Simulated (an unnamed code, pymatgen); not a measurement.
# From a powder pattern to the unit cell

Radiation: neutrons of λ = 2.52 Å. One phase. It contains Au, Y and Al. Its calculated density is 6.18 g/cm³.

Calculated pattern (pymatgen): kinematic powder neutron diffraction, constant wavelength, bound coherent scattering lengths of natural elements, Lorentz factor 1/(sin² θ cos θ), nuclear scattering alone, isotropic B of 0.82 Å² (Au), 1.18 Å² (Y) and 1.53 Å² (Al). Listed are lines of intensity 1 or more between 10° and 110°.

| 2θ (°) | I |
| --- | --- |
| 26.015 | 6.9 |
| 37.401 | 10.8 |
| 50.248 | 33.6 |
| 53.507 | 2.1 |
| 53.717 | 82.6 |
| 57.442 | 100.0 |
| 73.803 | 80.8 |
| 76.456 | 23.5 |
| 79.251 | 67.2 |
| 79.769 | 4.3 |
| 84.943 | 4.3 |
| 85.794 | 5.9 |
| 97.258 | 3.3 |
| 97.429 | 71.9 |
| 105.806 | 25.6 |

Q: What are the crystal system, the lattice parameters and the possible space groups?

The lines index on tetragonal axes, where 1/d² = (h² + k²)/a² + l²/c². Least squares over the listed lines gives 1/a² = 0.056773 and 1/c² = 0.007977 Å⁻².

| 2θ (°) | 1/d² obs | hkl | 1/d² calc |
| --- | --- | --- | --- |
| 26.015 | 0.03191 | 002 | 0.03191 |
| 37.401 | 0.06475 | 101 | 0.06475 |
| 50.248 | 0.11355 | 110 | 0.11355 |
| 53.507 | 0.12764 | 004 | 0.12764 |
| 53.717 | 0.12857 | 103 | 0.12857 |
| 57.442 | 0.14545 | 112 | 0.14546 |
| 73.803 | 0.22709 | 200 | 0.22709 |
| 76.456 | 0.24118 | 114 | 0.24118 |
| 79.251 | 0.25620 | 105 | 0.25620 |
| 79.769 | 0.25900 | 202 | 0.25900 |
| 84.943 | 0.28718 | 006 | 0.28718 |
| 85.794 | 0.29184 | 211 | 0.29184 |
| 97.258 | 0.35473 | 204 | 0.35473 |
| 97.429 | 0.35566 | 213 | 0.35566 |
| 105.806 | 0.40072 | 116 | 0.40073 |

Cell: a = 4.1969 Å, c = 11.1963 Å; volume 197.2 Å³.

All indices obey h+k+l=2n, so the lattice is body-centred (I). The space group sets no further condition on zones or rows. Absences alone leave I4, I-4, I4/m, I422, I4mm, I-4m2, I-42m and I4/mmm; intensities must choose among them.

The cell's mass is ρV/1.6605 = 734 u, which 2 × YAl3Au (366.82 u each) matches.

Structure used (YAl3Au, I4mm (no. 107)):

| site | atom | x | y | z |
| --- | --- | --- | --- | --- |
| 2a | Au | 1/2 | 1/2 | 0.1180 |
| 2a | Y | 1/2 | 1/2 | 0.4900 |
| 4b | Al | 0 | 1/2 | 0.2502 |
| 2a | Al | 0 | 0 | 0.3980 |

A made-up structure: cell and coordinates come from a PBE relaxation of a made-up starting structure.

Measured cost of the runs behind these results (YAl3Au), all on 4 threads of Arm Neoverse V1, shared host:

| program | run | level | atoms | k-mesh | cutoff | wall time |
| --- | --- | --- | --- | --- | --- | --- |
| pymatgen | neutron powder pattern | – | – | – | – | 1.6 s |
| unnamed code | cell relaxation | PBE | 5 | 9×9×9 | 420 eV | 32 s |

[A formula made up here can match a known compound.]
